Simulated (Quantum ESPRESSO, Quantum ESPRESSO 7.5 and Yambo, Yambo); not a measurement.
# Beyond one shot: CaCl2 (1T monolayer)

How far does self-consistency move the gap of CaCl2 (1T monolayer)?

Main program and level: Quantum ESPRESSO 7.5 and Yambo 5.3.0; PBE and many-body steps on it, plane waves.

### Step 1. Starting point

The cell holds 3 atoms: 1 Ca and 2 Cl. Its edges and angles: a = 4.131 Å, b = 4.131 Å, c = 15.000 Å, α = 90.0°, β = 90.0°, γ = 120.0°. Vacuum lies along c.

The structure was relaxed with PBE. The runs that relaxed it are not among those shown.

### Step 2. Empty states on the mesh, 6×6×1 mesh, 74 bands

This step: Quantum ESPRESSO 7.5; DFT, PBE, plane waves, norm-conserving pseudopotentials.

The sums over transitions need many empty states on a uniform mesh; this step solves for them.

Contents of pw.in:

```
&control
  calculation = 'nscf'
  prefix = 'x'
  outdir = 'o'
  pseudo_dir = 'pseudo'
/
&system
  ibrav = 0
  nat = 3
  ntyp = 2
  ecutwfc = 56.0
  nbnd = 74
  force_symmorphic = .true.
/
&electrons
  conv_thr = 1e-9
  electron_maxstep = 80
  diago_full_acc = .true.
  diago_thr_init = 5e-6
/
ATOMIC_SPECIES
  Ca 40.078 Ca.upf
  Cl 35.45 Cl.upf
CELL_PARAMETERS angstrom
  4.1305021498 0.0000000000 0.0000000000
  -2.0652510750 3.5771197921 0.0000000000
  0.0000000000 0.0000000000 15.0000000000
ATOMIC_POSITIONS crystal
  Ca 0.0000000000 0.0000000000 0.5000000000
  Cl 0.3333333333 0.6666666667 0.5932860480
  Cl 0.6666666667 0.3333333333 0.4067139520
K_POINTS automatic
  6 6 1 0 0 0
```

Launch:

```console
OMP_NUM_THREADS=1 mpirun -n 4 pw.x -nk 4 -in pw.in > pw.out
```

Output:

```text
Program PWSCF v.7.5 starts

     This program is part of the open-source Quantum ESPRESSO suite
     for quantum simulation of materials; please cite
         "P. Giannozzi et al., J. Phys.:Condens. Matter 21 395502 (2009);
         "P. Giannozzi et al., J. Phys.:Condens. Matter 29 465901 (2017);
         "P. Giannozzi et al., J. Chem. Phys. 152 154105 (2020);
     in publications or presentations arising from this work. More details at

     Atomic positions and unit cell read from directory:
     o/x.save/

     Message from routine setup:
[...]
21.7339  22.3397

          k = 0.0000 0.3849 0.0000 ( 10568 PWs)   bands (ev):

[...]
18.8579  18.9583  19.0791  19.8009  20.0465  20.1579  20.5587  20.7923
    20.8440  21.0890  21.5746  21.7894  22.1157  22.1825  22.7614  22.9230
    23.0272  23.6083

          k = 0.0000-0.5774 0.0000 ( 10598 PWs)   bands (ev):

     [... further k-points ...]

     highest occupied, lowest unoccupied level (ev):    -4.5093    1.3021

     XML data file, pseudopotentials, collected wavefunctions

=------------------------------------------------------------------------------=
   JOB DONE.
=------------------------------------------------------------------------------=
```

Wall time 17 s (4 MPI ranks of Arm Neoverse V2, shared host); peak memory 0.57 GiB; 68 s of CPU time.

Numbers from this step:

- gap: 5.811 eV
- k of the valence top: 0, 0.1667, 0
- k of the conduction bottom: 0, -0.5, 0
- least direct gap: 6.030 eV
- k points computed: 7
- lowest point of the top converged band, above the valence top: 26.18 eV

On this mesh the gap is 5.811 eV.

The density comes from a self-consistent run that is not shown.

### Step 3. Conversion and set-up

This step: Yambo 5.3.0; conversion and set-up on PBE, plane waves, norm-conserving pseudopotentials.

The states are converted to the many-body program's format and the q mesh is built.

Launch:

```console
(cd o/x.save; p2y > p2y.log; mv SAVE ../..); yambo > setup.log
```

Output:

```text
 Yambo, version 5.3.0

 [02] CORE Variables Setup
 =========================

  [02.01] Unit cells
  ==================

  Cell kind             :  HCP
  Atoms in the cell     :  Ca  Cl
  number of Ca atoms    :  1
  number of Cl atoms    :  2

  List of atomic masses
  Mass of Ca    :  40.07800
  Mass of Cl    :  35.45000

  List of atomic coordinates    : [cc]
  Ca1       :   0.00000   0.00000  14.17295  order 1
  Cl1       : -0.51626E-09   4.5065       16.817      order 2
  Cl2       :   3.90276   2.25326  11.52867  order 3

[...]
BZ  Q-points                                      :   36

 K/Q-points units:
 rlu = crystal or reduced units; cc = cartesian coordinates; iku = interal k-units

 Q [1]          [rlu]:  0.000000  0.000000  0.000000
 Q [2]          [rlu]:  0.20250E-16  0.16667       0.0000
 Q [3]          [rlu]:  0.40501E-16  0.33333       0.0000
 Q [4]          [rlu]: -0.60751E-16 -0.50000       0.0000
 Q [5]          [rlu]:  0.166667  0.166667  0.000000
 Q [6]          [rlu]:  0.166667  0.333333  0.000000
 Q [7]          [rlu]:  0.333333  0.333333  0.000000

  [03.01] X indexes
  =================

   [03.01.01] Sigma indexes
   ========================

 [06] Game Over & Game summary
```

### Step 4. G0W0

G0W0 replaces the xc potential by the self-energy, built once from these orbitals. Only a window of levels is corrected, while the sums run over the empty bands that the input names.

This step: G0W0 on PBE, plane waves, norm-conserving pseudopotentials.

Contents of gw1.in:

```
HF_and_locXC
gw0
dyson
ppa
em1d
rim_cut
rim_w
RandQpts= 3000000
RandGvec= 100 RL
CUTGeo= "slab z"
RandGvecW= 9 RL
EXXRLvcs= 56 Ry
VXCRLvcs= 224 Ry
Chimod= "HARTREE"
% BndsRnXp
 1 | 74 |
%
NGsBlkXp= 5.5 Ry
% LongDrXp
 1 | 1 | 0 |
%
% GbndRnge
 1 | 74 |
%
DysSolver= "n"
ExtendOut
PPAPntXp= 27.21138 eV
% QPkrange
 1 | 7 | 7 | 17 |
%
```

Launch:

```console
OMP_NUM_THREADS=1 mpirun -n 4 yambo -F gw1.in -J gw1 -C gw1 > gw1.log
```

Output:

```text
 Yambo, version 5.3.0

 [02] CORE Variables Setup
 =========================

  [... cell, symmetries and grids as in the set-up ...]

  [02.05] Energies & Occupations
  ==============================

  [X] === General ===
  [X] Electronic Temperature                        :  0.000000  0.000000 [eV K]
  [X] Bosonic    Temperature                        :  0.000000  0.000000 [eV K]
  [X] Finite Temperature mode                       : no
  [X] El. density                                   :  0.10829E+24 [cm-3]
  [X] Fermi Level                                   : -4.509268 [eV]

  [X] === Gaps and Widths ===
  [X] Conduction Band Min                           :  5.811416 [eV]
  [X] Valence Band Max                              :  0.000000 [eV]
  [X] Filled Bands                                  :  12
  [X] Empty Bands                                   :   13   74
  [X] Direct Gap                                    :  6.030172 [eV]
  [X] Direct Gap localized at k                     :  3
  [X] Indirect Gap                                  :  5.811416 [eV]
  [X] Indirect Gap between kpts                     :   2   4
  [X] Last valence band width                       :  0.419256 [eV]
  [X] 1st conduction band width                     :  0.845945 [eV]

 [03] Transferred momenta grid and indexing
 ==========================================

 IBZ Q-points                                      :   7
 BZ  Q-points                                      :   36

 K/Q-points units:
 rlu = crystal or reduced units; cc = cartesian coordinates; iku = interal k-units

 Q [1]          [rlu]:  0.000000  0.000000  0.000000
 Q [2]          [rlu]:  0.20250E-16  0.16667       0.0000
 Q [3]          [rlu]:  0.40501E-16  0.33333       0.0000
 Q [4]          [rlu]: -0.60751E-16 -0.50000       0.0000
 Q [5]          [rlu]:  0.166667  0.166667  0.000000
 Q [6]          [rlu]:  0.166667  0.333333  0.000000
 Q [7]          [rlu]:  0.333333  0.333333  0.000000

 [04] Coloumb potential Random Integration (RIM)
 ===============================================

 Performing RIM of v_slab

  [04.01] RIM initialization
  ==========================

  * Diagonal components only detected *

  8 x (sBL volume)        :  0.036856 [a.u.]
  sBZ random points       :  3000000
  Points outside the sBZ  :  24000829
  RL volume               :  0.165850 [a.u.]
  Integrated volume       :  0.165844 [a.u.]

  [04.02] RIM integrals
  =====================

  Gamma point sphere radius             :  0.036375 [a.u.]
  Points outside the sphere             :  2398884
  [Int_sBZ(q=0) 1/q^2]*(Vol_sBZ)^(-1/3) =:  7.440480
                                 should be <:  7.795600

  Summary of Coulomb integrals for non-metallic bands |Q|[au] RIM/Bare

  Q [1] 0.100000E-4 0.954446 * Q [2] 0.154916 0.976275
  Q [5] 0.268322 1.018068 * Q [3] 0.309832 1.019285
  Q [6] 0.409869 1.016345 * Q [4] 0.464748 1.014033
  Q [7] 0.536645 1.011045
  Non-periodic chartesian directions : none
  Optical renormalization            :  28.34589 [au]
  Polarizability dimension           : length

 [05] Coloumb potential CutOffslab
 =================================

 Cut directionsZ
 Slab Cutoff:Z
 Symmetry test passed : yes

 [06] Dipoles
 ============

  [06.01] Setup: observables and procedures
  =========================================

  [WARNING] [x,Vnl] slows the Dipoles computation. To neglect it rename the ns.kb_pp file

 [07] Dynamic Dielectric Matrix (PPA)
 ====================================

 [WR./gw1//ndb.pp]---------------------------------------------------------------
  Brillouin Zone Q/K grids (IBZ/BZ)                :    7   36    7   36
  RL vectors                                       :  12683 [WF]
  Coulomb cutoff potential                         : slab z
  Electronic Temperature                           :  0.000000 [K]
  Bosonic    Temperature                           :  0.000000 [K]
  PPA    diel. fun.  energies                      : Perdew, Burke & Ernzerhof(X)+Perdew, Burke & Ernzerhof(C)
[...]
<8|nlXC|8> = -18.40941  0.67328E-17 <8|lXC|8> = -13.89760  0.18882E-15
 <9|nlXC|9> = -18.40941 -0.60236E-17 <9|lXC|9> = -13.89760  0.000000
 <10|nlXC|10> = -18.88387  0.24178E-17 <10|lXC|10> = -14.46652 -0.37763E-15
 <11|nlXC|11> = -18.88387  0.72598E-17 <11|lXC|11> = -14.46652  0.37763E-15
 <12|nlXC|12> = -18.30871  0.51974E-17 <12|lXC|12> = -13.81209  0.18882E-15
[...]
Corrections @ K [2] :  [eV]
[...]
Corrections @ K [3] :  [eV]
[...]
Corrections @ K [4] :  [eV]
[...]
Corrections @ K [5] :  [eV]
[...]
Corrections @ K [6] :  [eV]
[...]
Corrections @ K [7] :  [eV]
[...]
<15|nlXC|15> = -6.901421 -0.65759E-18 <15|lXC|15> = -13.58057  0.37763E-15
 <16|nlXC|16> = -8.141270 -0.33710E-18 <16|lXC|16> = -15.59268 -0.47204E-16
 <17|nlXC|17> = -8.141247 -0.25259E-18 <17|lXC|17> = -15.59265 -0.14161E-15

  [08.01] Hartree-Fock occupations report
  =======================================

  [Hartree-Fock] === General ===
  [Hartree-Fock] Electronic Temperature             :  0.000000  0.000000 [eV K]
  [Hartree-Fock] Bosonic    Temperature             :  0.000000  0.000000 [eV K]
  [Hartree-Fock] Finite Temperature mode            : no
  [Hartree-Fock] El. density                        :  0.10829E+24 [cm-3]
  [Hartree-Fock] Fermi Level                        : -4.509268 [eV]

  [Hartree-Fock] === Gaps and Widths ===
  [Hartree-Fock] Conduction Band Min                :  10.09151 [eV]
  [Hartree-Fock] Valence Band Max                   : -4.467562 [eV]
  [Hartree-Fock] Filled Bands                       :  12
  [Hartree-Fock] Empty Bands                        :   13   74
  [Hartree-Fock] Direct Gap                         :  14.69077 [eV]
  [Hartree-Fock] Direct Gap localized at k          :  1
  [Hartree-Fock] Indirect Gap                       :  14.55907 [eV]
  [Hartree-Fock] Indirect Gap between kpts          :  2  1
  [Hartree-Fock] Last valence band width            :  0.514077 [eV]
  [Hartree-Fock] 1st conduction band width          :  3.154026 [eV]

 [09] Dyson equation: Newton solver
 ==================================

  [09.01] RIM-W interpolation
  ===========================

  [WARNING] RIM-W works only for 2D semiconductors with slab cutoff
  Found compatible q grid: 2D
  q_min[ 1 ]:  0.16667      0.20826E-11   0.0000     [rlu]
   0.166667  0.083333  0.000000 [iku]
  q_min[ 2 ]:  0.20250E-16  0.16667       0.0000     [rlu]
   0.20250E-16  0.16667       0.0000     [iku]
  G-vectors :   9
  G-vectors loaded:   61
  Number of interpolated frequencies:  2

  Evaluating coefficients q = 0
  Evaluating coefficients q = 0

  [09.02] RIM-W integrals
  =======================

  8 x (sBL volume)        :  0.036856 [a.u.]
  sBZ random points       :  3000000
  Points outside the sBZ  :  24000829
  RL volume               :  0.165850 [a.u.]
  Integrated volume       :  0.165844 [a.u.]

  [09.03] RIM integrals
  =====================

  Comparison between head Wc = W - v averages: < Wc > [au] RIM-W/RIM

   < -Wc [Q = 1] > 0.105698E-1 0.555015E-5 * < -Wc [Q = 2] > 0.002874 0.002785
   < -Wc [Q = 3] > 0.637338E-3 0.629027E-3 * < -Wc [Q = 4] > 0.235680E-3 0.233752E-3
   < -Wc [Q = 5] > 0.892131E-3 0.879144E-3 * < -Wc [Q = 6] > 0.324198E-3 0.321503E-3
   < -Wc [Q = 7] > 0.163971E-3 0.163235E-3

  Comparison between head Wc = W - v averages: < Wc > [au] RIM-W/RIM

   < -Wc [G = 1,G`=0] > 0.105698E-1 0.555015E-5 * < -Wc [G = 2,G`=0] >-0.988648E-3  0.00000
   < -Wc [G = 3,G`=0] >-0.988607E-3  0.00000 * < -Wc [G = 4,G`=0] > 0.191632E-4  0.00000
   < -Wc [G = 5,G`=0] > 0.191569E-4  0.00000 * < -Wc [G = 6,G`=0] > 0.499820E-4  0.00000
   < -Wc [G = 7,G`=0] > 0.499947E-4  0.00000 * < -Wc [G = 8,G`=0] >-0.129319E-4  0.00000
   < -Wc [G = 9,G`=0] >-0.129338E-4  0.00000

 [10] G0W0 (W PPA)
 =================

 [  GW  ] Bands range     :    1   74
 [GW/PPA] G damping       :  0.100000 [eV]

 QP @ state[ 1 ] K range:   1   7
 QP @ state[ 1 ] b range:   7  17

  Sc/G bands                                       :    1   74
  Sc/G damping                                     :  0.100000 ev
  Sc bands terminator                              : no
  Sx RL components                                 :  10639

  QP @ state[ 1 ] K range                          :   1   7
  QP @ state[ 1 ] b range                          :   7  17
  GF energies kind                                 : Perdew, Burke & Ernzerhof(X)+Perdew, Burke & Ernzerhof(C)
  GF WF`s kind                                     : Perdew, Burke & Ernzerhof(X)+Perdew, Burke & Ernzerhof(C)
  Xs energies kind                                 : Perdew, Burke & Ernzerhof(X)+Perdew, Burke & Ernzerhof(C)
  Xs WF`s kind                                     : Perdew, Burke & Ernzerhof(X)+Perdew, Burke & Ernzerhof(C)

 [14] Game Over & Game summary
```

Numbers from this step:

```yaml
g0w0_gap_on_the_mesh: 9.547 eV
starting_gap_on_the_mesh: 5.811 eV
k_of_the_valence_top: 0, 0.1667, 0
k_of_the_conduction_bottom: 0, 0, 0
least_direct_g0w0_gap_on_the_computed_points: 9.642 eV
z_at_the_valence_top: 0.8297
z_at_the_conduction_bottom: 0.8884
```

The gap on the mesh goes from 5.81 eV to 9.55 eV, a correction of +3.74 eV.

### Step 5. evGW0, cycle 1

This step: evGW0 on PBE, plane waves, norm-conserving pseudopotentials.

gw2.in, as its differences from gw1.in of step 4:

```diff
@@ -30 +30,2 @@
 %
+GfnQPdb= "E < ./gw1/ndb.QP"
```

Launch:

```console
OMP_NUM_THREADS=1 mpirun -n 4 yambo -F gw2.in -J gw2,gw1_W -C gw2 > gw2.log
```

Output:

```text
 Yambo, version 5.3.0

 [02] CORE Variables Setup
 =========================

  [... cell, symmetries and grids as in the set-up ...]

  [02.05] Energies & Occupations
  ==============================

  [X] === General ===
  [X] Electronic Temperature                        :  0.000000  0.000000 [eV K]
  [X] Bosonic    Temperature                        :  0.000000  0.000000 [eV K]
  [X] Finite Temperature mode                       : no
  [X] El. density                                   :  0.10829E+24 [cm-3]
  [X] Fermi Level                                   : -4.509268 [eV]

  [X] === Gaps and Widths ===
  [X] Conduction Band Min                           :  5.811416 [eV]
  [X] Valence Band Max                              :  0.000000 [eV]
  [X] Filled Bands                                  :  12
  [X] Empty Bands                                   :   13   74
  [X] Direct Gap                                    :  6.030172 [eV]
  [X] Direct Gap localized at k                     :  3
  [X] Indirect Gap                                  :  5.811416 [eV]
  [X] Indirect Gap between kpts                     :   2   4
  [X] Last valence band width                       :  0.419256 [eV]
  [X] 1st conduction band width                     :  0.845945 [eV]

 [03] Transferred momenta grid and indexing
 ==========================================

 IBZ Q-points                                      :   7
 BZ  Q-points                                      :   36

 K/Q-points units:
 rlu = crystal or reduced units; cc = cartesian coordinates; iku = interal k-units

 Q [1]          [rlu]:  0.000000  0.000000  0.000000
 Q [2]          [rlu]:  0.20250E-16  0.16667       0.0000
 Q [3]          [rlu]:  0.40501E-16  0.33333       0.0000
[...]
[G+QP] Direct Gap localized at k                  :  1
  [G+QP] Indirect Gap                               :  9.546850 [eV]
  [G+QP] Indirect Gap between kpts                  :  2  1
  [G+QP] Last valence band width                    :  0.458576 [eV]
  [G+QP] 1st conduction band width                  :  2.294960 [eV]

  [coarse-grid] Minimum Bare Gap        [ev]:  5.811416
  [coarse-grid] Minimum Gap Correction  [ev]:  3.735434

  Eqp @ K [1]
  -45.28284 -22.76087 -22.64902 -22.64902 -15.01591 -14.50399  -1.73496  -0.93299
   -0.93366  -0.09494  -0.09558  -0.14429   9.54685  11.68462  11.68416  12.09671
   10.44951  13.33575  13.33575  13.81563  14.22075  16.44472  18.29810  18.67956
  Eqp @ K [2]
[...]
Eqp @ K [3]
[...]
Eqp @ K [4]
[...]
Eqp @ K [5]
[...]
Eqp @ K [6]
[...]
Eqp @ K [7]
[...]
-1.54221  -0.73831  -0.45496  -0.45494  11.84181  12.08839  12.08812  13.86256
   13.86210  16.70937  16.75545  17.12477  17.12477  17.68730  17.68730  17.86985

 [08] Dipoles
 ============

  [08.01] Setup: observables and procedures
  =========================================

 [09] Dynamic Dielectric Matrix (PPA)
 ====================================

  Sc/G bands                                       :    1   74
  Sc/G damping                                     :  0.100000 ev
  Sc bands terminator                              : no
  Sx RL components                                 :  10639

  QP @ state[ 1 ] K range                          :   1   7
  QP @ state[ 1 ] b range                          :   7  17
  GF energies kind                                 : Perdew, Burke & Ernzerhof(X)+Perdew, Burke & Ernzerhof(C)+ E < ./gw1/ndb.QP + @E Fit
  GF WF`s kind                                     : Perdew, Burke & Ernzerhof(X)+Perdew, Burke & Ernzerhof(C)
  Xs energies kind                                 : Perdew, Burke & Ernzerhof(X)+Perdew, Burke & Ernzerhof(C)
  Xs WF`s kind                                     : Perdew, Burke & Ernzerhof(X)+Perdew, Burke & Ernzerhof(C)

 [16] Game Over & Game summary
```

This step gave:

```
quasiparticle gap on the mesh                         : 9.929 eV
gap of the density functional on the mesh             : 5.811 eV
k of the valence top                                  : 0, 0.1667, 0
k of the conduction bottom                            : 0, 0, 0
least direct quasiparticle gap on the computed points : 10.02 eV
Z at the valence top                                  : 0.8397
Z at the conduction bottom                            : 0.9235
```

Against G0W0 in Yambo (6×6×1 mesh, 74 bands, screening to 74.8 eV, Godby-Needs plasmon pole), the gap moves by +0.382 eV.

The program's own table gives 10.194 eV, which is too large where the input levels are shifted: this version takes Σc at the unshifted level E₀, yet steps from the shifted one. The value above is the Newton step from E₀, E₀ + Z(Σc + Σx − Vxc), rebuilt from the printed columns.

### Step 6. evGW0, cycle 2

The corrected levels of the last cycle go back in.

gw3.in, as its differences from gw2.in of step 5:

```diff
@@ -30,2 +30,2 @@
 %
-GfnQPdb= "E < ./gw1/ndb.QP"
+GfnQPdb= "E < ./gw2_fix/ndb.QP"
```

Launch:

```console
OMP_NUM_THREADS=1 mpirun -n 4 yambo -F gw3.in -J gw3,gw1_W -C gw3 > gw3.log
```

Output:

```text
 Yambo, version 5.3.0

 [02] CORE Variables Setup
 =========================

  [... cell, symmetries and grids as in the set-up ...]

  [02.05] Energies & Occupations
  ==============================

  [X] === General ===
  [X] Electronic Temperature                        :  0.000000  0.000000 [eV K]
  [X] Bosonic    Temperature                        :  0.000000  0.000000 [eV K]
  [X] Finite Temperature mode                       : no
  [X] El. density                                   :  0.10829E+24 [cm-3]
[...]
Sx RL components                                 :  10639

  QP @ state[ 1 ] K range                          :   1   7
  QP @ state[ 1 ] b range                          :   7  17
  GF energies kind                                 : Perdew, Burke & Ernzerhof(X)+Perdew, Burke & Ernzerhof(C)+ E < ./gw1/ndb.QP + @E Fit+ E < ./gw2_fix/
  GF WF`s kind                                     : Perdew, Burke & Ernzerhof(X)+Perdew, Burke & Ernzerhof(C)
  Xs energies kind                                 : Perdew, Burke & Ernzerhof(X)+Perdew, Burke & Ernzerhof(C)
  Xs WF`s kind                                     : Perdew, Burke & Ernzerhof(X)+Perdew, Burke & Ernzerhof(C)

 [16] Game Over & Game summary
```

Numbers from this step:

```
quasiparticle gap on the mesh                         : 9.965 eV
gap of the density functional on the mesh             : 5.811 eV
k of the valence top                                  : 0, 0.1667, 0
k of the conduction bottom                            : 0, 0, 0
least direct quasiparticle gap on the computed points : 10.06 eV
```

Against the cycle before, the gap moves by +0.037 eV.

The program's own table gives 10.248 eV, which is too large where the input levels are shifted: this version takes Σc at the unshifted level E₀, yet steps from the shifted one. The value above is the Newton step from E₀, E₀ + Z(Σc + Σx − Vxc), rebuilt from the printed columns.

(Part 1 of 2 ends here.)

[Paths, hosts, dates, memory and timing lines, banners, echoed tables and standing remarks are left out of the program output.]

[Logs are printed without paths, hosts, clocks, repeated set-up lines and the standing remarks that a program may print on its own settings, such as how far it seeks lower states.]

[Runs of the session that timed out or met a known fault of the program may be left out.]

[Hosts, paths, dates, database ids (printed as entryN), source tags and the programs' standing remarks are cut or masked in the printed files.]
